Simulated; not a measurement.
The electronic bands computed for Ir wire along [100], 16 atoms a period.

Computed with an electronic-structure code: DFT PBE, plane waves, PAW; bands of a perfect wire; PAW set soft_1. Run with cutoff 420 eV, 1×1×22 k-mesh, Fermi-Dirac occupations, smearing width 0.05 eV, PAW set soft 1. The program's warnings: xc potential rough in thin density. Spin-orbit coupling is left out.

Electronic bands along the path, in eV, zero at the Fermi level; # counts the bands kept:

```csv
point,#51,#52,#53,#54,#55,#56,#57,#58
Γ,-0.13,-0.13,-0.13,-0.03,0.28,0.35,0.43,0.48
halfway,-0.23,-0.22,-0.22,-0.01,-0.01,0.05,0.12,0.12
Z,-0.35,-0.35,-0.13,-0.13,-0.06,-0.06,0.30,0.30
```

Describe the result.

An even count of 272 valence electrons could fill 136 bands, but bands overlap in energy here, so the system is a metal. Of the bands kept, 5 cross the Fermi level on this path.

The run (SCF, bands and DOS, PBE, Ir, 16 atoms, k-mesh 1×1×22, cutoff 420 eV) took 86 s on 4 threads of Intel Xeon Platinum 8488C (Sapphire Rapids), shared host.

[Logs are printed without paths, hosts, clocks, repeated set-up lines and the standing remarks that a program may print on its own settings, such as how far it seeks lower states.]

[Hosts, paths, dates, database ids (printed as entryN), source tags and the programs' standing remarks are cut or masked in the printed files.]
